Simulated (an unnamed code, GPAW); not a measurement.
# CN/Ni(111): converging a work function, part 2 of 3

Wanted: a convergence study on the slab CN/Ni(111).

GPAW 26.7.0 and the unnamed code; unnamed-code plane waves; slab in vacuum with a dipole correction, relaxation (the session's first sound run).

So far, upper work function (eV): step 2 (relaxation) 8.71.

## 3. The slab's potential

The work function is the vacuum plateau of the electrostatic potential less the Fermi level; a dipole layer lets the two faces have plateaus of their own.

This step: GPAW, PAW setups; slab in vacuum (GPAW 26.7.0).

Input file run.py:

```python
import json
import numpy as np
from ase import Atoms
from gpaw import GPAW, PW

slab = Atoms(
    ['Ni', 'Ni', 'Ni', 'Ni', 'C', 'N'],
    positions=[
        [0.00000, 0.00000, 8.00000],
        [1.24451, 0.71852, 10.03227],
        [2.48902, 1.43703, 12.06455],
        [0.00000, 0.00000, 14.12463],
        [-0.00000, -0.00000, 15.92008],
        [0.00000, 0.00000, 17.11236]],
    cell=[[2.48902, 0.0, 0.0], [1.24451, 2.15555, 0.0], [0.0, 0.0, 25.27682]],
    pbc=[True, True, False],
    magmoms=[0.7, 0.7, 0.7, 0.7, 0.0, 0.0])

slab.calc = GPAW(mode=PW(500), xc='PBE', kpts={'size': (14, 14, 1), 'gamma': True},
                 occupations={'name': 'fermi-dirac', 'width': 0.1}, nbands='140%',
                 convergence={'density': 1e-05}, maxiter=200,
                 poissonsolver={'dipolelayer': 'xy'},
                 symmetry={'tolerance': 1e-3}, txt='slab.txt')
result = {}
energy = slab.get_potential_energy()
fermi = slab.calc.get_fermi_level()
v = slab.calc.get_electrostatic_potential().mean((0, 1)) - fermi
n = slab.calc.get_pseudo_density().mean((0, 1))
L = slab.cell[2, 2]
z = np.arange(len(v)) * L / len(v)
low, high = slab.positions[:, 2].min(), slab.positions[:, 2].max()
below, above = np.interp([low - 5.8, high + 5.8], z, v)
slopes = [np.interp(x, z, np.gradient(v, z)) for x in (low - 5.8, high + 5.8)]
eps = np.array([[slab.calc.get_eigenvalues(k, s) for k in range(len(slab.calc.get_ibz_k_points()))]
                for s in range(slab.calc.get_number_of_spins())]) - fermi
top, bottom = eps[eps < 0].max(), eps[eps > 0].min()
dipole = slab.get_dipole_moment()[2]
print(f'energy {energy:.4f} eV, Fermi level {fermi:.4f} eV, dipole {dipole:.5f} e A')
print(f'potential 5.8 A off the faces, from the Fermi level: lower {below:.4f} eV, upper {above:.4f} eV')
print(f'slope of the potential there: lower {slopes[0]:.5f}, upper {slopes[1]:.5f} eV/A')
print(f'nearest levels on the mesh: {top:.4f} and {bottom:.4f} eV')
print('magnetic moment', round(slab.get_magnetic_moment(), 3))
result.update(energy=energy, fermi=fermi, dipole=dipole, below=below, above=above, slopes=slopes, edges=[top, bottom],
              z=z.tolist(), v=v.tolist(), n=n.tolist(), positions=slab.positions.tolist(),
              forces=slab.get_forces(apply_constraint=False).tolist(), moments=slab.get_magnetic_moments().tolist())
json.dump(result, open('result.json', 'w'))
```

Run with:

```console
OMP_NUM_THREADS=1 OPENBLAS_NUM_THREADS=2 python run.py
```

Log:

```text
energy -41.6789 eV, Fermi level -0.5126 eV, dipole -0.10453 e A
potential 5.8 A off the faces, from the Fermi level: lower 5.1195 eV, upper 8.6506 eV
slope of the potential there: lower -0.00046, upper 0.00013 eV/A
nearest levels on the mesh: -0.0083 and 0.0011 eV
magnetic moment 1.857
```

Numbers from this step:

| Item | Value |
| --- | --- |
| dipole along the normal | -0.1045 e·Å |
| levels nearest the Fermi level on the mesh | -0.008334, 0.001148 eV from the Fermi level |
| upper work function | 8.651 eV |
| lower work function | 5.119 eV |
| site moments | 0.7292, 0.7097, 0.4652, 0.07745, -0.002768, -7.80e-4 μB |
| sum of the site moments | 1.978 μB |

The electrostatic potential energy of an electron (without an applied field's), less the Fermi level, planar mean oscillates, so the rows of the table below give means over windows of 1 Å about each position, cut where the curve ends. Its maxima inside the range that stand out by 2 % of the span (Å: eV): 9.0: -0.311, 11.0: -0.328, 13.1: -0.240, 15.2: 0.276, 16.6: -1.70, 24.0: 8.65. Its minima: 8.0: -18.7, 10.0: -18.9, 12.1: -18.8, 14.1: -18.9, 15.9: -15.9, 17.1: -15.4.

Table of electrostatic potential energy of an electron (without an applied field's), less the Fermi level, planar mean by z; means over each step:

| z (Å) | electrostatic potential energy of an electron (without an applied field's), less the Fermi level, planar mean (eV) |
| --- | --- |
| 0 | 5.79 |
| 1 | 5.12 |
| 2 | 5.12 |
| 3 | 5.12 |
| 4 | 5.12 |
| 5 | 5.09 |
| 6 | 4.78 |
| 7 | 0.528 |
| 8 | -14.3 |
| 9 | -2.65 |
| 10 | -14.4 |
| 11 | -2.73 |
| 12 | -14.2 |
| 13 | -2.70 |
| 14 | -14.0 |
| 15 | -2.88 |
| 16 | -9.37 |
| 17 | -8.00 |
| 18 | 6.11 |
| 19 | 8.59 |
| 20 | 8.65 |
| 21 | 8.65 |
| 22 | 8.65 |
| 23 | 8.65 |
| 24 | 8.65 |
| 25 | 8.37 |

The pseudo valence density, planar mean oscillates, so the rows of the table below give means over windows of 2.06 Å about each position, cut where the curve ends. Its maxima inside the range that stand out by 2 % of the span (Å: e/Å³): 8.1: 3.77, 10.1: 3.69, 12.0: 3.68, 14.0: 3.69, 16.9: 0.810. Its minima: 9.0: 0.295, 11.0: 0.293, 13.1: 0.279, 15.0: 0.348.

Pseudo valence density, planar mean against z; means over each step:

z (Å), pseudo valence density, planar mean (e/Å³) and a bar:
```
     3.09       0.00 
     5.15       0.00 
     7.21       1.11 ######################
     9.27       1.48 ##############################
    11.33       1.48 ##############################
    13.39       1.45 #############################
    15.45       0.62 #############
    17.51       0.47 #########
    19.57       0.00 
    21.63       0.00
```

Force by atom:

| atom | x (eV/Å) | y (eV/Å) | z (eV/Å) | size |
| --- | --- | --- | --- | --- |
| Ni1 | 0.000 | 0.000 | 0.074 | 0.074 |
| Ni2 | 0.000 | 0.000 | -0.126 | 0.126 |
| Ni3 | 0.000 | 0.000 | -0.002 | 0.002 |
| Ni4 | 0.000 | 0.000 | -0.078 | 0.078 |
| C5 | 0.000 | 0.000 | -0.136 | 0.136 |
| N6 | 0.000 | 0.000 | 0.204 | 0.204 |

The potential is flat to 4.6e-4 eV/Å where it is read, so the vacuum is wide enough. The geometry is the other program's minimum; here the largest force on a free atom is 0.20 eV/Å.

## 4. Cutoff 200

The cutoff limits how sharply the smooth valence waves can vary, which tells mostly near the atoms.

Edit run.py of step 3 so:

```diff
@@ -18,3 +18,3 @@
 
-slab.calc = GPAW(mode=PW(500), xc='PBE', kpts={'size': (14, 14, 1), 'gamma': True},
+slab.calc = GPAW(mode=PW(200), xc='PBE', kpts={'size': (14, 14, 1), 'gamma': True},
                  occupations={'name': 'fermi-dirac', 'width': 0.1}, nbands='140%',
```

Log:

```text
energy -23.3351 eV, Fermi level 0.2886 eV, dipole -0.04852 e A
potential 5.8 A off the faces, from the Fermi level: lower 5.2369 eV, upper 6.5786 eV
slope of the potential there: lower -0.02364, upper -0.00234 eV/A
nearest levels on the mesh: -0.0010 and 0.0081 eV
magnetic moment 1.817
```

The run finished. A setting was moved off its sound value on purpose, so it serves as a test and not as the result.

The fault put into the input: a cutoff under that of the base run: the energy of the cell lies 18 eV from the base value, and the vacuum potential tilts (ecut = 200).

Side by side:

| quantity | this run | sound run | difference |
| --- | --- | --- | --- |
| dipole along the normal (e·Å) | -0.048522 | -0.10453 | 0.0560 |
| sum of the site moments (μB) | 1.9279 | 1.9779 | -0.0500 |

One result that differs is the dipole along the normal, -0.0485 e·Å against -0.105 e·Å.

## 5. Cutoff 300

The cutoff limits how sharply the smooth valence waves can vary, which tells mostly near the atoms.

Edit run.py of step 4 so:

```diff
@@ -18,3 +18,3 @@
 
-slab.calc = GPAW(mode=PW(200), xc='PBE', kpts={'size': (14, 14, 1), 'gamma': True},
+slab.calc = GPAW(mode=PW(300), xc='PBE', kpts={'size': (14, 14, 1), 'gamma': True},
                  occupations={'name': 'fermi-dirac', 'width': 0.1}, nbands='140%',
```

Log:

```text
energy -35.8274 eV, Fermi level -0.2575 eV, dipole -0.08578 e A
potential 5.8 A off the faces, from the Fermi level: lower 5.1563 eV, upper 7.9947 eV
slope of the potential there: lower -0.00478, upper 0.00043 eV/A
nearest levels on the mesh: -0.0052 and 0.0015 eV
magnetic moment 1.861
```

The run finished. A setting was moved off its sound value on purpose, so it serves as a test and not as the result.

The fault put into the input: a cutoff under that of the base run: the energy of the cell lies 5.9 eV from the base value (ecut = 300).

The two runs compared:

| quantity | this run | sound run | difference |
| --- | --- | --- | --- |
| dipole along the normal (e·Å) | -0.085781 | -0.10453 | 0.0188 |
| upper work function (eV) | 7.9947 | 8.6506 | -0.656 |
| lower work function (eV) | 5.1563 | 5.1195 | 0.0368 |
| sum of the site moments (μB) | 1.9807 | 1.9779 | 0.00276 |

The two runs differ clearly in the dipole along the normal: -0.0858 e·Å against -0.105 e·Å.

## 6. Cutoff 700: ecut = 700

The cutoff limits how sharply the smooth valence waves can vary, which tells mostly near the atoms.

Edit run.py of step 5 so:

```diff
@@ -18,3 +18,3 @@
 
-slab.calc = GPAW(mode=PW(300), xc='PBE', kpts={'size': (14, 14, 1), 'gamma': True},
+slab.calc = GPAW(mode=PW(700), xc='PBE', kpts={'size': (14, 14, 1), 'gamma': True},
                  occupations={'name': 'fermi-dirac', 'width': 0.1}, nbands='140%',
```

Log:

```text
energy -42.2292 eV, Fermi level -0.5371 eV, dipole -0.10649 e A
potential 5.8 A off the faces, from the Fermi level: lower 5.1180 eV, upper 8.7170 eV
slope of the potential there: lower 0.00006, upper 0.00031 eV/A
nearest levels on the mesh: -0.0083 and 0.0011 eV
magnetic moment 1.857
```

This step gave:

```yaml
dipole_along_the_normal: -0.1065 e·Å
levels_nearest_the_fermi_level_on_the_mesh: -0.008316, 0.001112 eV from the Fermi level
upper_work_function: 8.717 eV
lower_work_function: 5.118 eV
site_moments: 0.7291, 0.7097, 0.4652, 0.07752, -0.002769, -8.07e-4 μB
```

The electrostatic potential energy of an electron (without an applied field's), less the Fermi level, planar mean oscillates, so the rows of the table below give means over windows of 1 Å about each position, cut where the curve ends. Its maxima inside the range that stand out by 2 % of the span (Å: eV): 9.0: -0.296, 11.1: -0.329, 13.1: -0.246, 15.2: 0.276, 16.5: -1.65, 24.2: 8.72. Its minima: 8.0: -18.8, 10.0: -19.0, 12.1: -18.8, 14.1: -18.9, 15.9: -15.7, 17.1: -15.2.

The electrostatic potential energy of an electron (without an applied field's), less the Fermi level, planar mean by z; means over each step:

z (Å), electrostatic potential energy of an electron (without an applied field's), less the Fermi level, planar mean (eV) and a bar from the least value:
```
        0        5.8 ##########################
        1        5.1 #########################
        2        5.1 #########################
        3        5.1 #########################
        4        5.1 #########################
        5        5.1 #########################
        6        4.8 #########################
        7        0.5 ###################
        8      -14.3 
        9       -2.7 ###############
       10      -14.4 
       11       -2.7 ###############
       12      -14.2 
       13       -2.7 ###############
       14      -14.0 #
       15       -2.9 ###############
       16       -9.4 ######
       17       -7.9 ########
       18        6.2 ###########################
       19        8.7 ##############################
       20        8.7 ##############################
       21        8.7 ##############################
       22        8.7 ##############################
       23        8.7 ##############################
       24        8.7 ##############################
       25        8.4 ##############################
```

Pseudo valence density, planar mean against z:

| z (Å) | pseudo valence density, planar mean (e/Å³) |
| --- | --- |
| 4.5 | 2.0e-4 |
| 5.0 | 7.2e-4 |
| 5.5 | 0.00264 |
| 6.0 | 0.00969 |
| 6.5 | 0.0361 |
| 7.0 | 0.141 |
| 7.5 | 0.962 |
| 8.0 | 3.70 |
| 8.5 | 0.972 |
| 9.0 | 0.295 |
| 9.5 | 0.830 |
| 10.0 | 3.69 |
| 10.5 | 1.14 |
| 11.0 | 0.302 |
| 11.5 | 0.733 |
| 12.0 | 3.72 |
| 12.5 | 1.27 |
| 13.0 | 0.297 |
| 13.5 | 0.583 |
| 14.0 | 3.39 |
| 14.5 | 1.62 |
| 15.0 | 0.346 |
| 15.5 | 0.480 |
| 16.0 | 0.557 |
| 16.5 | 0.674 |
| 17.0 | 0.815 |
| 17.5 | 0.600 |
| 18.0 | 0.120 |
| 18.5 | 0.0176 |
| 19.0 | 0.00256 |
| 19.5 | 3.7e-4 |

Force by atom:

| atom | x (eV/Å) | y (eV/Å) | z (eV/Å) | size |
| --- | --- | --- | --- | --- |
| Ni1 | 0.000 | 0.000 | 0.075 | 0.075 |
| Ni2 | 0.000 | 0.000 | -0.126 | 0.126 |
| Ni3 | 0.000 | 0.000 | -0.001 | 0.001 |
| Ni4 | 0.000 | 0.000 | -0.076 | 0.076 |
| C5 | 0.000 | 0.000 | 0.069 | 0.069 |
| N6 | 0.000 | 0.000 | 0.053 | 0.053 |

The upper face's work function is 8.717 eV, against 8.651 eV in the first plane-wave PBE run at this geometry.

## 7. K mesh 5×5

The mesh in the plane samples the bands: a metal's Fermi level needs it dense, and band edges must lie on it.

Edit run.py of step 6 so:

```diff
@@ -18,3 +18,3 @@
 
-slab.calc = GPAW(mode=PW(700), xc='PBE', kpts={'size': (14, 14, 1), 'gamma': True},
+slab.calc = GPAW(mode=PW(500), xc='PBE', kpts={'size': (5, 5, 1), 'gamma': True},
                  occupations={'name': 'fermi-dirac', 'width': 0.1}, nbands='140%',
```

Log:

```text
energy -41.5274 eV, Fermi level -0.5132 eV, dipole -0.09983 e A
potential 5.8 A off the faces, from the Fermi level: lower 5.2251 eV, upper 8.5974 eV
slope of the potential there: lower -0.00047, upper 0.00012 eV/A
nearest levels on the mesh: -0.0463 and 0.0038 eV
magnetic moment 2.616
```

The run finished with changed settings (kpts = [5, 5]); it serves as a test.

The two runs compared:

| quantity | this run | sound run | difference |
| --- | --- | --- | --- |
| dipole along the normal (e·Å) | -0.099833 | -0.10453 | 0.00470 |
| upper work function (eV) | 8.5974 | 8.6506 | -0.0532 |
| lower work function (eV) | 5.2251 | 5.1195 | 0.106 |
| sum of the site moments (μB) | 2.7332 | 1.9779 | 0.755 |

The two runs differ clearly in the sum of the site moments: 2.73 μB against 1.98 μB.

## 8. K mesh 8×8

The mesh in the plane samples the bands: a metal's Fermi level needs it dense, and band edges must lie on it.

Edit run.py of step 7 so:

```diff
@@ -18,3 +18,3 @@
 
-slab.calc = GPAW(mode=PW(500), xc='PBE', kpts={'size': (5, 5, 1), 'gamma': True},
+slab.calc = GPAW(mode=PW(500), xc='PBE', kpts={'size': (8, 8, 1), 'gamma': True},
                  occupations={'name': 'fermi-dirac', 'width': 0.1}, nbands='140%',
```

Log:

```text
energy -41.6738 eV, Fermi level -0.5353 eV, dipole -0.10382 e A
potential 5.8 A off the faces, from the Fermi level: lower 5.1659 eV, upper 8.6728 eV
slope of the potential there: lower -0.00046, upper 0.00013 eV/A
nearest levels on the mesh: -0.0149 and 0.0056 eV
magnetic moment 2.177
```

The run finished with changed settings (kpts = [8, 8]); it serves as a test.

Side by side:

| quantity | this run | sound run | difference |
| --- | --- | --- | --- |
| dipole along the normal (e·Å) | -0.10382 | -0.10453 | 7.2e-4 |
| upper work function (eV) | 8.6728 | 8.6506 | 0.0222 |
| lower work function (eV) | 5.1659 | 5.1195 | 0.0464 |
| sum of the site moments (μB) | 2.2820 | 1.9779 | 0.304 |

One result that differs is the sum of the site moments, 2.28 μB against 1.98 μB.

## 9. K mesh 21×21: kpts = [21, 21]

The mesh in the plane samples the bands: a metal's Fermi level needs it dense, and band edges must lie on it.

Edit run.py of step 8 so:

```diff
@@ -18,3 +18,3 @@
 
-slab.calc = GPAW(mode=PW(500), xc='PBE', kpts={'size': (8, 8, 1), 'gamma': True},
+slab.calc = GPAW(mode=PW(500), xc='PBE', kpts={'size': (21, 21, 1), 'gamma': True},
                  occupations={'name': 'fermi-dirac', 'width': 0.1}, nbands='140%',
```

Log:

```text
energy -41.6765 eV, Fermi level -0.5095 eV, dipole -0.10452 e A
potential 5.8 A off the faces, from the Fermi level: lower 5.1151 eV, upper 8.6456 eV
slope of the potential there: lower -0.00046, upper 0.00013 eV/A
nearest levels on the mesh: -0.0046 and 0.0004 eV
magnetic moment 1.88
```

Numbers from this step:

- dipole along the normal: -0.1045 e·Å
- levels nearest the Fermi level on the mesh: -0.004563, 4.33e-4 eV from the Fermi level
- upper work function: 8.646 eV
- lower work function: 5.115 eV
- site moments: 0.7309, 0.7125, 0.4799, 0.08070, -0.002850, -7.30e-4 μB
- sum of the site moments: 2.000 μB

The electrostatic potential energy of an electron (without an applied field's), less the Fermi level, planar mean oscillates, so the rows of the table below give means over windows of 1 Å about each position, cut where the curve ends. Its maxima inside the range that stand out by 2 % of the span (Å: eV): 9.0: -0.310, 11.0: -0.331, 13.1: -0.240, 15.2: 0.276, 16.6: -1.71, 24.3: 8.65. Its minima: 8.0: -18.7, 10.0: -18.9, 12.1: -18.8, 14.1: -18.9, 15.9: -15.9, 17.1: -15.4.

Table of electrostatic potential energy of an electron (without an applied field's), less the Fermi level, planar mean by z; means over each step:

| z (Å) | electrostatic potential energy of an electron (without an applied field's), less the Fermi level, planar mean (eV) |
| --- | --- |
| 0 | 5.78 |
| 1 | 5.12 |
| 2 | 5.12 |
| 3 | 5.11 |
| 4 | 5.11 |
| 5 | 5.09 |
| 6 | 4.77 |
| 7 | 0.527 |
| 8 | -14.3 |
| 9 | -2.65 |
| 10 | -14.4 |
| 11 | -2.73 |
| 12 | -14.2 |
| 13 | -2.70 |
| 14 | -14.0 |
| 15 | -2.88 |
| 16 | -9.37 |
| 17 | -8.01 |
| 18 | 6.11 |
| 19 | 8.59 |
| 20 | 8.64 |
| 21 | 8.64 |
| 22 | 8.65 |
| 23 | 8.65 |
| 24 | 8.65 |
| 25 | 8.37 |

The upper face's work function is 8.646 eV, against 8.651 eV in the first plane-wave PBE run at this geometry.

## 10. Scheme Fermi-Dirac, smearing 0.01

Smearing changes the occupations near the Fermi level, and with them the level itself. Smearing helps the SCF of a metal converge, but it blurs occupations at band edges near the Fermi level.

Edit run.py of step 9 so:

```diff
@@ -18,4 +18,4 @@
 
-slab.calc = GPAW(mode=PW(500), xc='PBE', kpts={'size': (21, 21, 1), 'gamma': True},
-                 occupations={'name': 'fermi-dirac', 'width': 0.1}, nbands='140%',
+slab.calc = GPAW(mode=PW(500), xc='PBE', kpts={'size': (14, 14, 1), 'gamma': True},
+                 occupations={'name': 'fermi-dirac', 'width': 0.01}, nbands='140%',
                  convergence={'density': 1e-05}, maxiter=200,
```

Log:

```text
energy -41.6778 eV, Fermi level -0.5369 eV, dipole -0.10633 e A
potential 5.8 A off the faces, from the Fermi level: lower 5.1173 eV, upper 8.7089 eV
slope of the potential there: lower -0.00046, upper 0.00013 eV/A
nearest levels on the mesh: -0.0032 and 0.0044 eV
magnetic moment 1.854
```

This step gave:

| Property | Result |
| --- | --- |
| dipole along the normal | -0.1063 e·Å |
| levels nearest the Fermi level on the mesh | -0.003195, 0.004442 eV from the Fermi level |
| upper work function | 8.709 eV |
| lower work function | 5.117 eV |
| site moments | 0.7591, 0.7450, 0.4682, 0.001873, -0.001666, 0.001617 μB |
| sum of the site moments | 1.974 μB |

[end of part 2 of 3]

[Logs are printed without paths, hosts, clocks, repeated set-up lines and the standing remarks that a program may print on its own settings, such as how far it seeks lower states.]

[Hosts, paths, dates, database ids (printed as entryN), source tags and the programs' standing remarks are cut or masked in the printed files.]
